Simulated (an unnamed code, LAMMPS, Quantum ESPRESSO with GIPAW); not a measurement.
# 29Si and 11B NMR of a model of amorphous boron-doped silica, part 3 of 3

LAMMPS, the unnamed code and Quantum ESPRESSO with GIPAW; PBE.

So far. Step 3 (Electric field gradients): The largest coupling is 7.3 MHz, on O22 (bridging B-O-Si).

### Step 5. Magnetic response

Level of this step: DFT, PBE, plane-wave PAW (pslibrary 1.0.0 recipes), scalar-relativistic, GIPAW shieldings (Quantum ESPRESSO with GIPAW).

A weak, long-wave magnetic field induces currents, and the field that they make at each nucleus is its shielding.

Contents of nmr.in:

```
&inputgipaw
  job = 'nmr'
  prefix = 'x'
  tmp_dir = './tmp/'
  restart_mode = 'from_scratch'
  verbosity = 'low'
  q_gipaw = 0.01
  spline_ps = .true.
  conv_threshold = 1.0d-12
  use_nmr_macroscopic_shape = .false.
  pawproj(1) = .true.
  pawproj(2) = .true.
  pawproj(3) = .true.
/
```

Command:

```
$ mpirun -np 5 gipaw.x -in nmr.in > nmr.out
```

The log of the run:

```text
[banner, memory and clock lines left out]
[a note of our patched build left out]

     Parallelizing q-star over 1 images

     IMPORTANT: XC functional enforced from input :
     Exchange-correlation= PBE
                           (   1   4   3   4   0   0   0)
     Any further DFT definition will be discarded
     Please, verify this is what you really want

     Check: negative core charge=   -0.000003

     negative rho (up, down):  1.574E-04 0.000E+00
[...]
alpha_pv=     39.1422 eV

     spline_ps is .false., expect some extrapolation errors

     q-space interpolation up to    60.00 Rydberg

     GIPAW job: nmr
     NMR macroscopic correction: no
[...]
Computing the magnetic susceptibility     isolve=0    ethr=  0.1000E-11
     Starting from scratch
     k-point #    1 of     1      pool #  1

     End of magnetic susceptibility calculation

     f-sum rule (1st term):
          -188.3193          0.0633          0.0751
             0.0640       -188.3062          0.0519
             0.0734          0.0511       -188.3137

     f-sum rule (2nd term):
            -4.2891         -0.0041         -0.0035
            -0.0038         -4.2808         -0.0104
            -0.0036         -0.0102         -4.2855

     f-sum rule (should be  -192.6145):
          -192.6084          0.0592          0.0716
             0.0602       -192.5869          0.0415
             0.0698          0.0409       -192.5993

[... susceptibilities left out ...]
     Contributions to the NMR chemical shifts: -------------------------------

     Macroscopic shape contribution in ppm:                    0.00
             0.0000          0.0000          0.0000
             0.0000          0.0000          0.0000
             0.0000          0.0000          0.0000

     Core contribution in ppm:

     Atom  1  Si  pos: (  0.025667  0.041857  0.568001)  core sigma:         837.79
     Atom  2  Si  pos: (  0.931389  0.026675  0.225314)  core sigma:         837.79
     Atom  3  Si  pos: (  0.785873  0.483301  0.705050)  core sigma:         837.79
     Atom  4  Si  pos: (  0.494787  0.643244  0.767932)  core sigma:         837.79
     Atom  5  Si  pos: (  0.277756  0.432031  0.100301)  core sigma:         837.79
[...]
Atom 11  Si  pos: (  0.467262  0.317046  0.381635)  core sigma:         837.79
     Atom 12  B   pos: (  0.886185  0.290616  0.106204)  core sigma:         165.26
     Atom 13  B   pos: (  0.650726  0.035033  0.358285)  core sigma:         165.26
     Atom 14  O   pos: (  0.824875  0.323524  0.245762)  core sigma:         271.07
     Atom 15  O   pos: (  0.883451  0.592176  0.344993)  core sigma:         271.07
     Atom 16  O   pos: (  0.593349  0.455681  0.372829)  core sigma:         271.07
     Atom 17  O   pos: (  0.816738  0.383137  0.550733)  core sigma:         271.07
     Atom 18  O   pos: (  0.603842  0.493956  0.742533)  core sigma:         271.07
[...]
Atom 38  O   pos: (  0.131256  0.814303  0.639179)  core sigma:         271.07

     Bare contribution in ppm:

     Atom  1  Si  pos: (  0.025667  0.041857  0.568001)  bare sigma:         -25.52
[...]
Atom  2  Si  pos: (  0.931389  0.026675  0.225314)  bare sigma:         -26.01
[...]
Atom  3  Si  pos: (  0.785873  0.483301  0.705050)  bare sigma:         -26.05
[...]
Atom  4  Si  pos: (  0.494787  0.643244  0.767932)  bare sigma:         -26.32
[...]
Atom  5  Si  pos: (  0.277756  0.432031  0.100301)  bare sigma:         -25.73
[...]
Atom 11  Si  pos: (  0.467262  0.317046  0.381635)  bare sigma:         -25.25
[...]
Atom 12  B   pos: (  0.886185  0.290616  0.106204)  bare sigma:         -51.15
[...]
Atom 13  B   pos: (  0.650726  0.035033  0.358285)  bare sigma:         -51.23
[...]
Atom 14  O   pos: (  0.824875  0.323524  0.245762)  Total sigma:         164.26
[...]
O      14    anisotropy:    -96.73    eta:    0.2162
[...]
Atom 15  O   pos: (  0.883451  0.592176  0.344993)  Total sigma:         194.88
[...]
O      15    anisotropy:     70.36    eta:    0.4555
[...]
Atom 16  O   pos: (  0.593349  0.455681  0.372829)  Total sigma:         195.86
[...]
O      16    anisotropy:     56.41    eta:    0.4583
[...]
Atom 17  O   pos: (  0.816738  0.383137  0.550733)  Total sigma:         187.76
[...]
O      17    anisotropy:     36.94    eta:    0.8977
[...]
Atom 18  O   pos: (  0.603842  0.493956  0.742533)  Total sigma:         183.99
[...]
O      18    anisotropy:     49.89    eta:    0.4037
[...]
Atom 19  O   pos: (  0.279210  0.340491  0.829847)  Total sigma:         202.09
[...]
O      19    anisotropy:     64.60    eta:    0.3665
[...]
Atom 20  O   pos: (  0.867395  0.954219  0.700418)  Total sigma:         198.04
[...]
O      20    anisotropy:     37.21    eta:    0.9154
[...]
Atom 21  O   pos: (  0.373551  0.319355  0.541264)  Total sigma:         207.42
[...]
O      21    anisotropy:     89.73    eta:    0.0590
[...]
Atom 22  O   pos: (  0.873097  0.406868  0.846717)  Total sigma:         194.16
[...]
O      22    anisotropy:   -103.10    eta:    0.4407
[...]
Atom 23  O   pos: (  0.112549  0.193488  0.624094)  Total sigma:         223.53
[...]
O      23    anisotropy:     86.54    eta:    0.1160
[...]
Atom 24  O   pos: (  0.548397  0.152297  0.362537)  Total sigma:         182.71
[...]
O      24    anisotropy:   -108.73    eta:    0.2306
[...]
Atom 25  O   pos: (  0.751634  0.939182  0.267037)  Total sigma:         167.15
[...]
O      25    anisotropy:    -92.16    eta:    0.7830
[...]
Atom 26  O   pos: (  0.971023  0.159668  0.100527)  Total sigma:         161.48
[...]
O      26    anisotropy:    -88.85    eta:    0.6516
[...]
Atom 27  O   pos: (  0.183812  0.663798  0.383968)  Total sigma:         199.41
[...]
O      27    anisotropy:     67.83    eta:    0.1700
[...]
Atom 28  O   pos: (  0.347080  0.342169  0.244488)  Total sigma:         215.08
[...]
O      28    anisotropy:     83.01    eta:    0.1390
[...]
Atom 29  O   pos: (  0.999240  0.058224  0.395891)  Total sigma:         200.55
[...]
O      29    anisotropy:     70.94    eta:    0.1649
[...]
Atom 30  O   pos: (  0.387102  0.666359  0.618101)  Total sigma:         195.41
[...]
O      30    anisotropy:     64.77    eta:    0.1726
[...]
Atom 31  O   pos: (  0.663464  0.856204  0.506605)  Total sigma:         165.21
[...]
O      31    anisotropy:   -106.53    eta:    0.4327
[...]
Atom 32  O   pos: (  0.109714  0.499866  0.145958)  Total sigma:         199.70
[...]
O      32    anisotropy:     61.25    eta:    0.2369
[...]
Atom 33  O   pos: (  0.603447  0.794174  0.790050)  Total sigma:         193.65
[...]
O      33    anisotropy:    -30.32    eta:    0.4270
[...]
Atom 34  O   pos: (  0.380849  0.579462  0.051002)  Total sigma:         200.01
[...]
O      34    anisotropy:     69.30    eta:    0.1638
[...]
Atom 35  O   pos: (  0.138867  0.498636  0.623457)  Total sigma:         185.73
[...]
O      35    anisotropy:     53.96    eta:    0.3244
[...]
Atom 36  O   pos: (  0.838901  0.658618  0.670312)  Total sigma:         177.43
[...]
O      36    anisotropy:     33.95    eta:    0.4850
[...]
Atom 37  O   pos: (  0.015138  0.792685  0.172543)  Total sigma:         201.36
[...]
O      37    anisotropy:     58.20    eta:    0.5729
[...]
Atom 38  O   pos: (  0.131256  0.814303  0.639179)  Total sigma:         202.23
[...]
O      38    anisotropy:     70.34    eta:    0.0989
[...]
```

This build of gipaw.x prints that it isn't audited and that its numbers are no references by themselves.

The f-sum rule, a check on cutoff and mesh, is missed by at most 0.028 electrons on its diagonal, or 7.3e-4 an atom. Its off-diagonal terms don't vanish on a single k-point.

### Step 6. Sites, surroundings and shifts

To read the numbers as a spectroscopist would, each atom is sorted by its first and second neighbours.

To turn shieldings into shifts, lines fitted to measured solids are used. 29Si: δ = (307.6 − σ) / 1.246, zero at TMS, fitted to 11 measured sites in Al2Si2O5(OH)4, Al2SiO5, BaSiO3, Li2Si2O5, LiAlSi2O6, Mg3Si4O10(OH)2, Na2Si2O5, SiO2 and SrLi2SiO4 and others, with a scatter of 1.4 ppm (standard error over the points kept); 11B: δ = (94.1 − σ) / 0.982, zero at BF3·OEt2, fitted to 4 measured sites in BN, Ca(BH4)2, CaB2Si2O8 and Na2Al2B2O7, with a scatter of 0.19 ppm (standard error over the points kept); 17O: δ = (263.5 − σ) / 1.182, zero at liquid water, fitted to 7 measured sites in Al2O3, Li2SO4·H2O, MgO, Na2Si2O5 and SiO2, with a scatter of 5.0 ppm (standard error over the points kept). Those crystals were relaxed in atoms and cell by the unnamed code on the PAW set used for this model (soft_1). The σ that goes into the lines is σ_iso plus the shape term of a spherical sample, 6.9 ppm here. The silicon line rests on four-coordinate oxides alone. NaBH4 (an ordered model of a disordered phase, 8 ppm off the line) was left out of the boron fit. Of the shifts, some of 29Si (fitted from -108.5 to -68 ppm) lie beyond the fitted range, where the error can exceed the scatter.

The shieldings hold no macroscopic shape term. Neighbours count within bond cut-offs, each next neighbour once, also across a shared edge; Qn counts bridges to any network cation, and angles are those at anions between two network cations; modifiers count anions within a fixed reach (Li 2.6, Na and Ca 3.0, Sr 3.2, Ba 3.4, K 3.45 Å to O), and bonds to H stay out of an anion's mean; (×n) marks like atoms. Qn is a tetrahedron with n bridging anions; a number in brackets is a coordination number. C_Q is for 11B and 17O.

```csv
atom,surroundings,further,mean bond (Å),bridge angle (°),σ_iso (ppm),span (ppm),δ_iso (ppm),C_Q (MHz),η_Q
Si1,Q4,next 4 Si,1.635,149,440.5,28.4,-112.2,-,-
Si2,Q4,"next 2 B, 2 Si",1.639,134,423.1,44.3,-98.2,-,-
Si3,Q4,"next 1 B, 3 Si",1.634,137,430.8,38.7,-104.4,-,-
Si4,Q4,next 4 Si,1.639,130,418.6,26.1,-94.6,-,-
Si5,Q4,next 4 Si,1.633,140,429.0,18.9,-103.0,-,-
Si6,Q4,next 4 Si,1.633,148,437.2,22.5,-109.6,-,-
Si7,Q4,"next 1 B, 3 Si",1.633,136,425.0,19.7,-99.7,-,-
Si8,Q4,next 4 Si,1.634,138,428.3,19.2,-102.4,-,-
Si9,Q4,"next 1 B, 3 Si",1.638,130,420.6,34.4,-96.3,-,-
Si10,Q4,next 4 Si,1.636,135,422.5,25.3,-97.7,-,-
Si11,Q4,"next 1 B, 3 Si",1.632,151,443.1,17.3,-114.3,-,-
B12,B[3],next 3 Si,1.371,143,77.1,13.3,10.3,2.41,0.22
B13,B[3],next 3 Si,1.373,146,77.1,11.6,10.2,2.53,0.08
O14,bridging B-O-Si,-,1.493,151,164.3,-,78.1,-6.81,0.31
O15,bridging Si-O-Si,-,1.639,140,194.9,-,52.2,-6.42,0.22
O16,bridging Si-O-Si,-,1.647,128,195.9,-,51.4,-6.15,0.46
O17,bridging Si-O-Si,-,1.644,124,187.8,-,58.2,-5.65,0.59
O18,bridging Si-O-Si,-,1.641,130,184.0,-,61.4,-5.64,0.30
O19,bridging Si-O-Si,-,1.632,138,202.1,-,46.1,-6.22,0.15
O20,bridging Si-O-Si,-,1.643,125,198.0,-,49.5,-5.92,0.56
O21,bridging Si-O-Si,-,1.631,157,207.4,-,41.6,-6.92,0.08
O22,bridging B-O-Si,-,1.488,160,194.2,-,52.8,-7.35,0.48
O23,bridging Si-O-Si,-,1.617,168,223.5,-,28.0,-7.19,0.04
O24,bridging B-O-Si,-,1.498,165,182.7,-,62.5,-7.33,0.60
O25,bridging B-O-Si,-,1.508,130,167.1,-,75.7,-6.30,0.82
O26,bridging B-O-Si,-,1.509,117,161.5,-,80.5,-5.32,0.49
O27,bridging Si-O-Si,-,1.635,139,199.4,-,48.4,-6.07,0.40
O28,bridging Si-O-Si,-,1.618,154,215.1,-,35.1,-6.51,0.12
O29,bridging Si-O-Si,-,1.639,161,200.6,-,47.4,-6.78,0.12
O30,bridging Si-O-Si,-,1.635,141,195.4,-,51.8,-6.32,0.28
O31,bridging B-O-Si,-,1.499,144,165.2,-,77.3,-6.70,0.66
O32,bridging Si-O-Si,-,1.640,135,199.7,-,48.1,-6.08,0.27
O33,bridging Si-O-Si,-,1.649,118,193.6,-,53.3,-5.54,0.73
O34,bridging Si-O-Si,-,1.635,131,200.0,-,47.9,-5.74,0.37
O35,bridging Si-O-Si,-,1.646,130,185.7,-,60.0,-5.92,0.37
O36,bridging Si-O-Si,-,1.643,132,177.4,-,67.0,-5.85,0.18
O37,bridging Si-O-Si,-,1.631,127,201.4,-,46.7,-5.45,0.50
O38,bridging Si-O-Si,-,1.630,144,202.2,-,46.0,-6.44,0.15
```

Gathered by surroundings (P_Q = |C_Q| (1 + η²/3)^½):

```
nucleus      surroundings  atoms  scale  mean (ppm)      range (ppm)  mean P_Q (MHz)
   29Si                Q4     11  δ_iso      -103.0  -114.3 to -94.6               -
    11B              B[3]      2  δ_iso        10.3     10.2 to 10.3            2.48
    17O   bridging B-O-Si      6  δ_iso        71.2     52.8 to 80.5            7.00
    17O  bridging Si-O-Si     19  δ_iso        49.5     28.0 to 67.0            6.27
```

Simulated spectrum: 29Si MAS at 20 kHz, 9.4 T (79.6 MHz), lines broadened by 2 ppm; rigid lattice, with dipolar and J couplings left out.

δ (ppm), intensity and a bar:
```
    -85.9       0.00 
    -86.9       0.00 
    -88.0       0.00 
    -89.1       0.01 
    -90.1       0.01 
    -91.2       0.02 
    -92.3       0.04 #
    -93.3       0.16 #####
    -94.4       0.49 ###############
    -95.5       0.60 ##################
    -96.5       0.72 ######################
    -97.6       0.95 #############################
    -97.9       1.00 ##############################
    -98.7       0.88 ##########################
    -99.7       0.63 ###################
   -100.8       0.36 ###########
   -101.9       0.60 ##################
   -102.9       0.93 ############################
   -104.0       0.73 ######################
   -105.1       0.41 ############
   -106.1       0.11 ###
   -107.2       0.05 ##
   -108.3       0.16 #####
   -109.3       0.44 #############
   -109.7       0.47 ##############
   -110.4       0.35 ###########
   -111.4       0.35 ###########
   -112.3       0.50 ###############
   -112.5       0.50 ###############
   -113.6       0.45 #############
   -114.2       0.49 ###############
   -114.6       0.43 #############
   -115.7       0.13 ####
   -116.8       0.03 #
   -117.8       0.01 
   -118.9       0.01 
   -120.0       0.00 
   -121.0       0.00 
   -122.1       0.00 
   -123.1       0.00
```

Well-separated maxima, weaker and overlapping ones left out (ppm: height): -97.9: 1.00, -102.9: 0.93, -109.7: 0.47, -112.3: 0.50, -114.2: 0.49.

Simulated spectrum: 11B fast MAS, 20 T (273.3 MHz), central transition to second order, lines broadened by 1.2 ppm; rigid lattice, with dipolar and J couplings and satellite transitions left out.

(δ (ppm), intensity): (14.9, 0.00), (14.5, 0.00), (14.0, 0.00), (13.6, 0.01), (13.2, 0.01), (12.7, 0.01), (12.3, 0.01), (11.9, 0.02), (11.5, 0.02), (11.0, 0.04), (10.6, 0.10), (10.2, 0.28), (9.7, 0.63), (9.3, 0.94), (9.0, 1.00), (8.9, 0.99), (8.4, 0.92), (8.0, 0.89), (7.6, 0.88), (7.2, 0.76), (6.7, 0.51), (6.3, 0.28), (5.9, 0.16), (5.4, 0.11), (5.0, 0.06), (4.6, 0.03), (4.1, 0.02), (3.7, 0.01), (3.3, 0.01), (2.9, 0.01), (2.4, 0.00), (2.0, 0.00), (1.6, 0.00), (1.1, 0.00), (0.7, 0.00), (0.3, 0.00), (-0.1, 0.00)

Well-separated maxima, weaker and overlapping ones left out (ppm: height): 9.0: 1.00.

Simulated spectrum: 17O fast MAS, 20 T (115.5 MHz), central transition to second order, lines broadened by 8 ppm; rigid lattice, with dipolar and J couplings and satellite transitions left out.

δ (ppm), intensity and a bar:
```
    115.7       0.00 
    110.4       0.00 
    105.2       0.00 
    100.0       0.00 
     94.8       0.00 
     89.6       0.00 
     84.4       0.01 
     79.1       0.04 #
     73.9       0.12 ####
     68.7       0.18 #####
     63.5       0.25 #######
     58.3       0.34 ##########
     53.1       0.46 ##############
     47.8       0.62 ###################
     42.6       0.86 ##########################
     37.4       1.00 ##############################
     32.2       0.91 ###########################
     27.0       0.81 ########################
     21.8       0.64 ###################
     16.5       0.44 #############
     11.3       0.28 ########
      6.1       0.18 #####
      0.9       0.10 ###
     -4.3       0.07 ##
     -9.5       0.05 #
    -14.8       0.02 #
    -20.0       0.01 
    -25.2       0.01 
    -30.4       0.00 
    -35.6       0.00 
    -40.8       0.00 
    -46.1       0.00 
    -51.3       0.00 
    -56.5       0.00 
    -61.7       0.00 
    -66.5       0.00
```

Well-separated maxima, weaker and overlapping ones left out (ppm: height): 37.4: 1.00.

### Step 7. Results

| Property | Result |
| --- | --- |
| non-bridging anions per network cation | 0.00 |
| share of four-coordinate boron | 0 of 2 |
| 29Si in Q4 | 11 atoms, mean δ_iso -103.0 ppm |
| 11B, B with 3 neighbours | 2 atoms, mean δ_iso 10.3 ppm, mean P_Q 2.48 MHz |
| 17O, bridging B-O-Si | 6 atoms, mean δ_iso 71.2 ppm, mean P_Q 7.00 MHz |
| 17O, bridging Si-O-Si | 19 atoms, mean δ_iso 49.5 ppm, mean P_Q 6.27 MHz |

**Reading.** The 38 atoms fall into 4 classes of surroundings; 29Si covers δ_iso -114.3 to -94.6 ppm over Q4. Over the 11 sites of class Q4, δ_iso falls with the mean bridging angle, by 0.86 ppm for each degree (correlation -0.97). Over the 19 sites of class bridging Si-O-Si, δ_iso rises with the mean bond length, by 8.6 ppm for each 0.01 Å (correlation +0.84). The cell shrank by 4.2 % in volume. The shares of structural units belong to this one small cell, cooled at 10 K/ps, and are not those of a real glass; strain and the lack of motion tend to raise C_Q of tetrahedral and modifier sites. In tests on four oxide crystals this set-up gave field gradients 4 to 9 % above those of a second PAW code at oxygen, and 6 % below at Al in corundum. The response used a single k-point, (¼, ¼, ¼). In tests on three oxide cells of about 25 atoms that left errors of 1 to 3.5 ppm on Si and Al, under 1 ppm on B, Li and H and 5 to 12 ppm on O (r.m.s., against a shifted 2×2×2 mesh); other nuclei were not tested. Spans missed by up to 10 ppm on Si and Al and by tens of ppm on O, so none are given for anions.

[Banner, clock, file and message-heading lines were taken out of the pw.x and gipaw.x logs.]

[Logs are printed without paths, hosts, clocks, repeated set-up lines and the standing remarks that a program may print on its own settings, such as how far it seeks lower states.]

[Hosts, paths, dates, database ids (printed as entryN), source tags and the programs' standing remarks are cut or masked in the printed files.]

[Where a shifted k mesh is named, it is that of the shielding runs; field gradients and relaxations by the unnamed code can have run on the unshifted mesh.]

[This study's Quantum ESPRESSO runs used a patched development version (8.0dev).]
